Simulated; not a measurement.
# Band gap of Te2Pt (1T monolayer) from density functionals to GW, part 2 of 2

Wanted: a ladder of band gaps for Te2Pt (1T monolayer), from density functionals to G0W0.

Density functionals, hybrids and G0W0, plane waves, PAW. Known limits of the many-body steps: finite bands, screening cutoff and k mesh; no spin-orbit coupling in G0W0; no spin polarisation; screening cutoff under 40 eV in some runs.

So far. Step 5 (PBE0 on the 3×3×1 mesh): Over mesh and listed points the gap is 1.710 eV, from k = Γ to k = (0.200, 0.000, 0.000). The least direct gap found is 1.807 eV, at k = (0.200, 0.000, 0.000). On the 3×3×1 mesh alone the same run gives 2.228 eV, so that mesh misses an edge of PBE0: 2.228 − 1.710 = +0.518 eV. PBE0 against HSE06: 1.710 − 1.204 = +0.506 eV, with the same mesh, files and cutoff, and both edges at the same k points.

In doubt: masses and optical values from hybrid runs of this build are listed as unsure (step 7), which bears on the screening that GW takes from such a start.

### 7. G0W0@HSE06, 6×6×1 mesh, 363 empty bands, screening to 54 eV, PAW set soft_1 files

This step: G0W0 on HSE06, plane waves, PAW; PAW set soft_1.

The input, input.yaml:

```yaml
crystal:
  lattice:
    - [4.0267128038, 0.0, 0.0]
    - [-2.0133564019, 3.4872355818, 0.0]
    - [0.0, 0.0, 28.7]
  atoms:
    - { symbol: Pt, position: [0.0, 0.0, 0.5] }
    - { symbol: Te, position: [0.3333333333, 0.6666666667, 0.5483232634] }
    - { symbol: Te, position: [0.6666666667, 0.3333333333, 0.4516767366] }
  periodic: [true, true, false]
kpoints:
  mp_grid: { grid: [6, 6, 1] }
hamiltonian:
  xc: hse06
  pseudopotentials: { kind: paw, paw: { folder: soft_1 } }
scf:
  occupations: { method: fixed }
gw:
  n_empty_bands: 363
  ecut_chi: 54.0
  qp_bands: [v2, c2]
  qp_kpoints: band_edges
  screening: { model: contour_deformation }
```

Command:

```bash
$ dft run input.yaml --threads 4 --pin off --max-ram 17510MiB --backend cpu --events-out ev --progress --plain --runs-dir out
```

Numbers of over 12 decimals in the logs are rounded to 6 here.

What it wrote:

```text
[...]
Crystal: 3 atoms, lattice volume = 403.008 Å³
Basis set: ecut = 420 eV, 7907 PW (Γ)
Bands: 30, of which v1, the nominal top of the filled ones, is band 25 counted from 1 (24 counted from 0)
Symmetry: 12 space group operations
[...]
k-points: 7 of 36
[...]
SCF iter   6: F=-26485.899375 eV  HF=-26485.899432 eV  |F-HF|=5.70e-5  |Δ(HF+E_count)|=   8.40e-5  Δρ=1.52e-4  dr2=8.01e-5  ethr=1.71e-6  ⟨swp⟩=3.7  Hψ=615  notcnv=0
[...]
1    26     -3.7345   -14.6792    -2.3202   -17.5525  0.7397    -3.1686    -3.1814  root
     1    27     -2.5817   -14.7453    -2.7800   -18.0678  0.7040    -2.0266    -2.0392  root
[...]
6    24     -7.2492   -22.2326     2.7646   -19.8225  0.6924    -6.9011    -6.8947  root
     6    25     -7.2492   -22.2326     2.7646   -19.8225  0.6924    -6.9011    -6.8947  root
     6    26     -3.5833   -13.8160    -2.6287   -16.9411  0.7297    -3.0758    -3.0869  root
     6    27     -3.5833   -13.8160    -2.6287   -16.9411  0.7297    -3.0758    -3.0869  root
[key lines of the parts left out:]
Free energy (F): -26497.007651 eV
Fermi energy:    -5.135719 eV
```

It took 8.4 min on 4 threads of Arm Neoverse V1, shared host; peak memory 11 GiB; 32 min of CPU time.

This step gave:

| Property | Result |
| --- | --- |
| bands summed | 388 |
| plane waves in the screening matrix | 389 |
| G0W0 gap over the corrected points | 1.863 eV |
| k of the valence top | 0, 0, 0 |
| k of the conduction bottom | 0, 0.1667, 0 |
| starting gap on the mesh | 1.401 eV |
| Z at the valence top | 0.7393 |
| Z at the conduction bottom | 0.7397 |
| least direct G0W0 gap over the corrected points | 2.209 eV |

Over 6 of 7 irreducible mesh points the G0W0 gap is 1.863 eV, from k = Γ to k = (0.000, 0.167, 0.000). The HSE06 gap of this run on the mesh is 1.401 eV. The two states that bound the G0W0 gap lie that far apart at the start, so the correction of the gap is 1.863 − 1.401 = +0.462 eV. G0W0@HSE06 against G0W0@PBE with 388 bands (a further run, in the table below): 1.863 − 1.549 = +0.314 eV, with the same mesh, files and cutoffs, and both edges at the same k points.

### 8. Gap and time by level

Each gap is the least one over the points named; times are wall times on shared hosts, not benchmarks. A G0W0 time includes the run's own self-consistent start. Runs with listed points see these and the mesh alone, so an edge that moves elsewhere is missed. Rows marked * are further runs, not shown as steps, whose inputs differ from the G0W0 step on the same start in the columns given; solver thresholds can differ too.

```csv
level,mesh,"files, cutoff","bands summed, screening",points,gap (eV),valence top,conduction bottom,least direct gap (eV),time
PBE,6×6×1,"soft_1 PAW, 420 eV",-,mesh and path,0.799,Γ,"(0.200, 0.000, 0.000)",1.021,4.2 s
PBE+SOC,6×6×1,"soft_1 PAW, 420 eV",-,mesh and path,0.417,Γ,"(0.233, 0.233, 0.000)",0.854,52 s
HSE06,3×3×1,"soft_1 PAW, 420 eV",-,mesh and listed points,1.204,Γ,"(0.200, 0.000, 0.000)",1.416,56 s
PBE0,3×3×1,"soft_1 PAW, 420 eV",-,mesh and listed points,1.710,Γ,"(0.200, 0.000, 0.000)",1.807,62 s
G0W0@PBE*,6×6×1,"soft_1 PAW, 420 eV","153, 27 eV",6 of 7 irreducible mesh points,1.420,Γ,"(0.000, 0.167, 0.000)",1.760,37 s
G0W0@PBE*,6×6×1,"soft_1 PAW, 420 eV","388, 54 eV",6 of 7 irreducible mesh points,1.549,Γ,"(0.000, 0.167, 0.000)",1.859,2.5 min
G0W0@PBE,6×6×1,"soft_1 PAW, 420 eV","806, 90 eV",6 of 7 irreducible mesh points,1.617,Γ,"(0.000, 0.167, 0.000)",1.911,11 min
G0W0@PBE*,3×3×1,"soft_1 PAW, 420 eV","388, 54 eV",all 3 irreducible mesh points,1.846,Γ,"(0.333, 0.333, 0.000)",2.989,35 s
G0W0@HSE06,6×6×1,"soft_1 PAW, 420 eV","388, 54 eV",6 of 7 irreducible mesh points,1.863,Γ,"(0.000, 0.167, 0.000)",2.209,8.4 min
```

### 9. Outcome

- PBE, over mesh and path: 0.799 eV
- PBE+SOC, over mesh and path: 0.417 eV
- HSE06, over mesh and listed points: 1.204 eV
- PBE0, over mesh and listed points: 1.710 eV
- G0W0@PBE (806 bands, 6×6×1), over 6 of 7 irreducible mesh points: 1.617 eV
- G0W0@HSE06, over 6 of 7 irreducible mesh points: 1.863 eV
- known limits: finite bands, screening cutoff and k mesh; no spin-orbit coupling in G0W0; no spin polarisation; screening cutoff under 40 eV in some runs

The rows run from 0.417 eV (PBE+SOC) to 1.863 eV (G0W0@HSE06). They differ in mesh, bands and screening cutoff of G0W0 and the points over which the gap was sought as well as in level, so only pairs that share these are like for like. PBE0 against HSE06: 1.710 − 1.204 = +0.506 eV, with the same mesh, files and cutoff, and both edges at the same k points. G0W0@HSE06 against G0W0@PBE with 388 bands: 1.863 − 1.549 = +0.314 eV, with the same mesh, files and cutoffs, and both edges at the same k points. G0W0@PBE (806 bands, 6×6×1) moves the gap of its own start on the mesh by 1.617 − 0.996 = +0.621 eV, between the same two levels. Over mesh and path, PBE puts the conduction bottom at k = (0.200, 0.000, 0.000), where no G0W0 correction was computed. The G0W0 gap over the whole zone is therefore not known from this run; at its settings it can only be equal to or under the 1.617 eV found, and no correction is carried over from another point. For the start itself the gap is 0.799 eV over mesh and path and 0.996 eV on the mesh of the G0W0 run. G0W0@HSE06 moves the gap of its own start on the mesh by 1.863 − 1.401 = +0.462 eV, between the same two levels. Over mesh and listed points, HSE06 puts the conduction bottom at k = (0.200, 0.000, 0.000), where no G0W0 correction was computed. The G0W0 gap over the whole zone is therefore not known from this run; at its settings it can only be equal to or under the 1.863 eV found, and no correction is carried over from another point. For the start itself the gap is 1.204 eV over mesh and listed points and 1.401 eV on the mesh of the G0W0 run, in runs that differ in mesh (3×3×1 and 6×6×1). What spin-orbit coupling does to the G0W0 levels was not computed, so no sum with the G0W0 gap is formed. For G0W0@PBE: from 153 bands and 27 eV to 806 bands and 90 eV the gap moves by 1.617 − 1.420 = +0.197 eV (rung by rung 1.420, 1.549, 1.617 eV); bands and screening cutoff rise together, so their parts are not told apart. A line in one over the bands through the two highest rungs gives 1.617 + (1.617 − 1.549) × 388 / (806 − 388) = 1.680 eV, and through the pair below 1.549 + (1.549 − 1.420) × 153 / (388 − 153) = 1.633 eV. The two differ by 0.047 eV, not under the 0.030 eV asked, so the law does not hold well over these rungs and the limit is not known. The other G0W0 rows are shown at one basis each (388 bands), so their distance from the limit is not known here. With the 3×3×1 mesh in place of the 6×6×1 mesh and all else as in the G0W0@PBE row with 388 bands, the gap differs by 1.846 − 1.549 = +0.297 eV, and that of the start by 1.070 − 0.997 = +0.073 eV; an edge lies at another k point, so this need not be the shift of one pair of states. The G0W0 runs are scalar-relativistic. The runs have no spin polarisation, and the cell holds Pt; whether a magnetic state lies lower is not shown here. Where d states form a band edge, one-shot GW is known to depend on its start; the orbital character of the edges was not analysed here. G0W0 is shown with one set of atomic data (soft_1 PAW), so the error from the files is not known here. A screening cutoff under 40 eV is crude: G0W0@PBE with 153 bands at 27 eV. Failed or unusable runs of this series, left out of the table: G0W0@PBE (6×6×1 mesh, soft_1 PAW files, 420 eV, 1435 empty bands) reached its time limit after 25 min.

[Paths, hosts, dates, memory and timing lines, banners, echoed tables and standing remarks are left out of the program output.]

[Logs are printed without paths, hosts, clocks, repeated set-up lines and the standing remarks that a program may print on its own settings, such as how far it seeks lower states.]

[Runs of the session that timed out or met a known fault of the program may be left out.]

[Cells called generated may have been cut or substituted from an entry of the Crystallography Open Database or the Materials Project.]

[Hosts, paths, dates, database ids (printed as entryN), source tags and the programs' standing remarks are cut or masked in the printed files.]
